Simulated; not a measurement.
# MoSTe/WSe2 (heterobilayer): band edges against the vacuum level

Wanted: ionisation potential and electron affinity of MoSTe/WSe2 (heterobilayer) from density functionals and G0W0.

Program: an electronic-structure code. Level of theory: density functionals and G0W0, plane waves, PAW, Coulomb interaction cut off across the vacuum. Results are calculated unless marked as measured.

Report form: the programs' logs are mostly left out.

## (1) The starting structure

The cell holds 6 atoms: 1 Mo, 1 S, 1 Te, 1 W and 2 Se. Its edges and angles: a = 3.270 Å, b = 3.270 Å, c = 43.900 Å, α = 90.0°, β = 90.0°, γ = 120.0°. Regions: layer 1 (MoSTe), 3 atoms (1 Mo, 1 S and 1 Te); layer 2 (WSe2), 3 atoms (1 W and 2 Se). Vacuum lies along c.

Structure file:

```cif
data_structure
_symmetry_space_group_name_H-M 'P 1'
_symmetry_Int_Tables_number 1
_cell_length_a 3.2699
_cell_length_b 3.2699
_cell_length_c 43.9000
_cell_angle_alpha 90.000
_cell_angle_beta 90.000
_cell_angle_gamma 120.000
_cell_volume 406.51
loop_
_atom_site_label
_atom_site_type_symbol
_atom_site_fract_x
_atom_site_fract_y
_atom_site_fract_z
_atom_site_occupancy
Mo1 Mo 0.33333 0.66667 0.42527 1
S2 S 0.66667 0.33333 0.45877 1
Te3 Te 0.66667 0.33333 0.38202 1
W4 W 0.33333 0.66667 0.58026 1
Se5 Se 0.66667 0.33333 0.61798 1
Se6 Se 0.66667 0.33333 0.54250 1
```

The structure was relaxed with LDA. The runs that relaxed it are not among those shown. Spin-orbit coupling is left out unless a step names it. The Coulomb interaction is cut off across the vacuum.

## (2) LDA, 6×6×1 mesh

Levels along a band path, at the cheap level, show where the edges lie and whether the meshes to come will hold them.

This step: DFT, LDA, plane waves, PAW; PAW set soft_1.

The input, input.yaml:

```yaml
crystal:
  lattice:
    - [3.2699375088, 0.0, 0.0]
    - [-1.6349687544, 2.8318489514, 0.0]
    - [0.0, 0.0, 43.9]
  atoms:
    - { symbol: Mo, position: [0.3333333333, 0.6666666667, 0.4252716979] }
    - { symbol: S, position: [0.6666666667, 0.3333333333, 0.4587684496] }
    - { symbol: Te, position: [0.6666666667, 0.3333333333, 0.3820193645] }
    - { symbol: W, position: [0.3333333333, 0.6666666667, 0.5802566344] }
    - { symbol: Se, position: [0.6666666667, 0.3333333333, 0.6179806355] }
    - { symbol: Se, position: [0.6666666667, 0.3333333333, 0.5424988879] }
  periodic: [true, true, false]
kpoints:
  mp_grid: { grid: [6, 6, 1] }
  band_path:
    path:
      - [0, 0, 0]
      - [0.5, 0, 0]
      - [0.3333333333333, 0.3333333333333, 0]
      - [0, 0, 0]
    npoints: 10
hamiltonian:
  xc: lda
  pseudopotentials: { kind: paw, paw: { folder: soft_1 }, xc_functional: pbe }
scf:
  occupations: { method: fermi_dirac, width: 0.02 }
  n_extra_bands: 6
output:
  eigenvalues: true
  write_density: true
  write_potential: true
  elf: true
  volumetric_format: npy
```

On the command line:

```console
dft run input.yaml --threads 4 --pin off --max-ram 17510MiB --backend cpu --events-out ev --progress --plain --runs-dir out
```

The job ended after 11 s (4 threads of Arm Neoverse V2, shared host; peak memory 0.98 GiB; 44 s of CPU time).

This step gave:

| Quantity | Value |
| --- | --- |
| filled bands | 41 |
| gap | 0.5433 eV |
| valence top at | K |
| conduction bottom at | k = (0.200, 0.200, 0.000) |
| least direct gap | 0.6771 eV |
| cell height | 43.90 Å |
| thickness between outer atoms | 10.36 Å |
| ionisation potential (top face) | 5.382 eV |
| electron affinity (top face) | 4.839 eV |

The gap is indirect, with the least direct gap 0.13 eV higher.

The planar mean of the electrostatic potential energy by height above the sheet's middle:

height above the sheet's middle (Å), planar mean of the electrostatic potential energy (eV) and a bar from the least value:
```
      -12       -0.7 ############################
      -11       -0.7 ############################
      -10       -0.7 ############################
       -9       -0.7 ############################
       -8       -0.7 ############################
       -7       -1.1 ###########################
       -6       -8.8 ################
       -5      -14.0 ########
       -4      -11.9 ###########
       -3      -19.7 
       -2      -13.4 #########
       -1       -3.2 ########################
        0        0.4 ##############################
        1       -3.7 ########################
        2       -8.2 #################
        3      -14.4 ########
        4      -15.0 #######
        5       -8.4 #################
        6       -4.2 #######################
        7        0.4 ##############################
        8        0.7 ##############################
        9        0.7 ##############################
       10        0.7 ##############################
       11        0.7 ##############################
       12        0.7 ##############################
```

## (3) HSE06, 6×6×1 mesh

The screened hybrid is the usual rung above semilocal functionals: a quarter of exact exchange, cut off beyond a few ångström.

This step: DFT, HSE06, plane waves, PAW; PAW set soft_1.

Changes to input.yaml since step 2:

```diff
@@ -17,12 +17,12 @@
     path:
-      - [0, 0, 0]
-      - [0.5, 0, 0]
-      - [0.3333333333333, 0.3333333333333, 0]
-      - [0, 0, 0]
-    npoints: 10
+      - [0.0, 0.0, 0.0]
+      - [0.5, 0.0, 0.0]
+      - [0.3333333333, 0.3333333333, 0.0]
+      - [0.2, 0.2, 0.0]
+    npoints: 1
 hamiltonian:
-  xc: lda
-  pseudopotentials: { kind: paw, paw: { folder: soft_1 }, xc_functional: pbe }
+  xc: hse06
+  pseudopotentials: { kind: paw, paw: { folder: soft_1 } }
 scf:
-  occupations: { method: fermi_dirac, width: 0.02 }
+  occupations: { method: fixed }
   n_extra_bands: 6
@@ -30,5 +30 @@
   eigenvalues: true
-  write_density: true
-  write_potential: true
-  elf: true
-  volumetric_format: npy
```

Elapsed: 2.3 min, on 4 threads; peak memory 7.9 GiB; 8.8 min of CPU time.

This step gave:

| Item | Value |
| --- | --- |
| gap | 0.8655 eV |
| valence top at | K |
| conduction bottom at | k = (0.200, 0.200, 0.000) |
| least direct gap | 1.013 eV |
| cell height | 43.90 Å |
| thickness between outer atoms | 10.36 Å |
| ionisation potential (top face) | 5.481 eV |
| electron affinity (top face) | 4.616 eV |
| exact-exchange fraction | 0.25 |

The gap stands +0.32 eV against LDA.

## (4) G0W0@LDA, 283 bands, 6×6×1 mesh

Now the one-shot GW correction: screening in the RPA, then the self-energy of the levels asked for. This step takes PAW set soft_1 files.

This step: G0W0 on LDA, plane waves, PAW; PAW set soft_1.

Changes to input.yaml since step 3:

```diff
@@ -15,16 +15,12 @@
   mp_grid: { grid: [6, 6, 1] }
-  band_path:
-    path:
-      - [0.0, 0.0, 0.0]
-      - [0.5, 0.0, 0.0]
-      - [0.3333333333, 0.3333333333, 0.0]
-      - [0.2, 0.2, 0.0]
-    npoints: 1
 hamiltonian:
-  xc: hse06
-  pseudopotentials: { kind: paw, paw: { folder: soft_1 } }
+  xc: lda
+  pseudopotentials: { kind: paw, paw: { folder: soft_1 }, xc_functional: pbe }
 scf:
   occupations: { method: fixed }
-  n_extra_bands: 6
-output:
-  eigenvalues: true
+gw:
+  n_empty_bands: 242
+  ecut_chi: 41
+  qp_bands: [v2, c2]
+  qp_kpoints: band_edges
+  screening: { model: contour_deformation }
```

Elapsed: 1.8 min, on 4 threads; peak memory 2.8 GiB.

Numbers from this step:

- bands summed: 283
- plane waves in the screening matrix: 243
- G0W0 gap on the mesh: 1.120 eV
- k of the valence top: 0.3333, 0.3333, 0
- k of the conduction bottom: 0.1667, 0.1667, 0
- starting gap on the mesh: 0.5874 eV
- least direct G0W0 gap on the computed points: 1.351 eV

The gap on the mesh goes from 0.59 eV to 1.12 eV, a correction of +0.53 eV. Between the two edge states, bare exchange in place of the xc potential would open the gap by 4.53 eV, and correlation takes back 4.00 eV. The start differs from the 0.54 eV found before because this mesh misses an edge.

## (5) G0W0@LDA, 640 bands, 6×6×1 mesh

Bands and screening cutoff are moved together, since each hides the error of the other.

Changes to input.yaml since step 4:

```diff
@@ -20,5 +20,6 @@
   occupations: { method: fixed }
+  convergence: { dr2_threshold: 1.0e-10 }
 gw:
-  n_empty_bands: 242
-  ecut_chi: 41
+  n_empty_bands: 599
+  ecut_chi: 75.0
   qp_bands: [v2, c2]
```

Wall time 11 min (4 threads); peak memory 7.4 GiB; 43 min of CPU time.

Numbers from this step:

```
bands summed                                 : 640
plane waves in the screening matrix          : 565
G0W0 gap on the mesh                         : 1.139 eV
k of the valence top                         : 0.3333, 0.3333, 0
k of the conduction bottom                   : 0.1667, 0.1667, 0
starting gap on the mesh                     : 0.5873 eV
least direct G0W0 gap on the computed points : 1.339 eV
```

Against the run with 6×6×1 mesh, 242 empty bands, screening to 41 eV, PAW set soft_1 files, the gap moves by +0.019 eV.

## (6) Edges on one scale

Energies in eV below the vacuum level of the top face. Times are wall times on 4 threads of Arm Neoverse V2, shared host, good to a factor of about two.

```csv
level,mesh,ionisation potential,electron affinity,difference,time
LDA,6×6×1,5.38,4.84,0.54,11 s
HSE06,6×6×1,5.48,4.62,0.87,2.3 min
"G0W0@LDA, 283 bands",6×6×1,4.90,3.78,1.12,1.8 min
"G0W0@LDA, 640 bands",6×6×1,5.21,4.07,1.14,11 min
```

## (7) Outcome

```yaml
lda: IP 5.38 eV, EA 4.84 eV
hse06: IP 5.48 eV, EA 4.62 eV
g0w0_lda_640_bands_short_of_the_band_limit: IP 5.21 eV, EA 4.07 eV
estimated_g0w0_limit: IP 5.46 eV, EA 4.31 eV
known_limits: not at the basis limit; coarse mesh for a sheet; no spin-orbit coupling
```

**Reading.** From 283 to 640 bands the ionisation potential grows by +0.31 eV while the gap changes by +0.02 eV. A line in one over the bands estimates limits of 5.46 eV and 4.31 eV. The sheet has a dipole: the vacuum levels of its two faces differ (by 1.33 eV in one of the runs), so the bottom face's values shift. The 6×6×1 mesh misses a band edge: over a band path and the mesh of a run apart the LDA gap is 0.54 eV, so the G0W0 gap over the zone may lie about 0.04 eV below its value on the mesh. Absolute G0W0 levels, the valence edge above all, usually converge more slowly with bands than the gap, and all values hold for this one mesh. The mesh in the plane is coarse for a sheet; gap and any exciton binding can still move on denser ones. The many-body steps are scalar-relativistic: spin-orbit coupling is not in them.

[Paths, hosts, dates, memory and timing lines, banners, echoed tables and standing remarks are left out of the program output.]

[Logs are printed without paths, hosts, clocks, repeated set-up lines and the standing remarks that a program may print on its own settings, such as how far it seeks lower states.]

[Runs of the session that timed out or met a known fault of the program may be left out.]

[Cells called generated may have been cut or substituted from an entry of the Crystallography Open Database or the Materials Project.]

[Hosts, paths, dates, database ids (printed as entryN), source tags and the programs' standing remarks are cut or masked in the printed files.]
